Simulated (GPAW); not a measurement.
Computed results, one entry a study.

### Screening of a field by 1T-FeI2 monolayer

The cell holds 3 atoms: 2 I and 1 Fe. Cell: a = 4.032 Å, b = 4.032 Å, c = 17.228 Å, α = 90.0°, β = 90.0°, γ = 120.0°. Vacuum lies along c.

- method: GPAW, PAW setups; slab in vacuum (and 2 further levels or steps)
- program: GPAW 26.7.0
- settings of one run: mode pw, cutoff 400 eV, PBE, k mesh (9, 9), fermi-dirac smearing, smearing width 0.05 eV, nbands 160, dipole on, probe 4.8 Å, vac 7 Å, collinear spin, starting moments 0 4 0 μB
- cost: 9 runs, 34 min in all on 1 thread of Arm Neoverse V1, shared host (the runs of this entry)
- notes: One magnetic start was tried; another order may lie lower. The layer’s cell and atoms come from the relaxation; spin-orbit coupling and temperature are left out.
- work function, upper and lower face: 4.942 and 4.936 eV
- dipole along the normal: -4.3e-4 e Å
- induced dipole per field: 0.419 e Å per V/Å
- out-of-plane polarisability per area, α/(ε0 A): 5.39 Å

The field induces 0.419 e Å per V/Å, a polarisable thickness α/(ε0 A) of 5.39 Å beside 3.23 Å between the outermost nuclei. A perfect conductor would give the distance between its two image planes; a dielectric of thickness t gives t(1 - 1/ε). The induced dipole is linear in the field over this range.

[Hosts, paths, dates, database ids (printed as entryN), source tags and the programs' standing remarks are cut or masked in the printed files.]
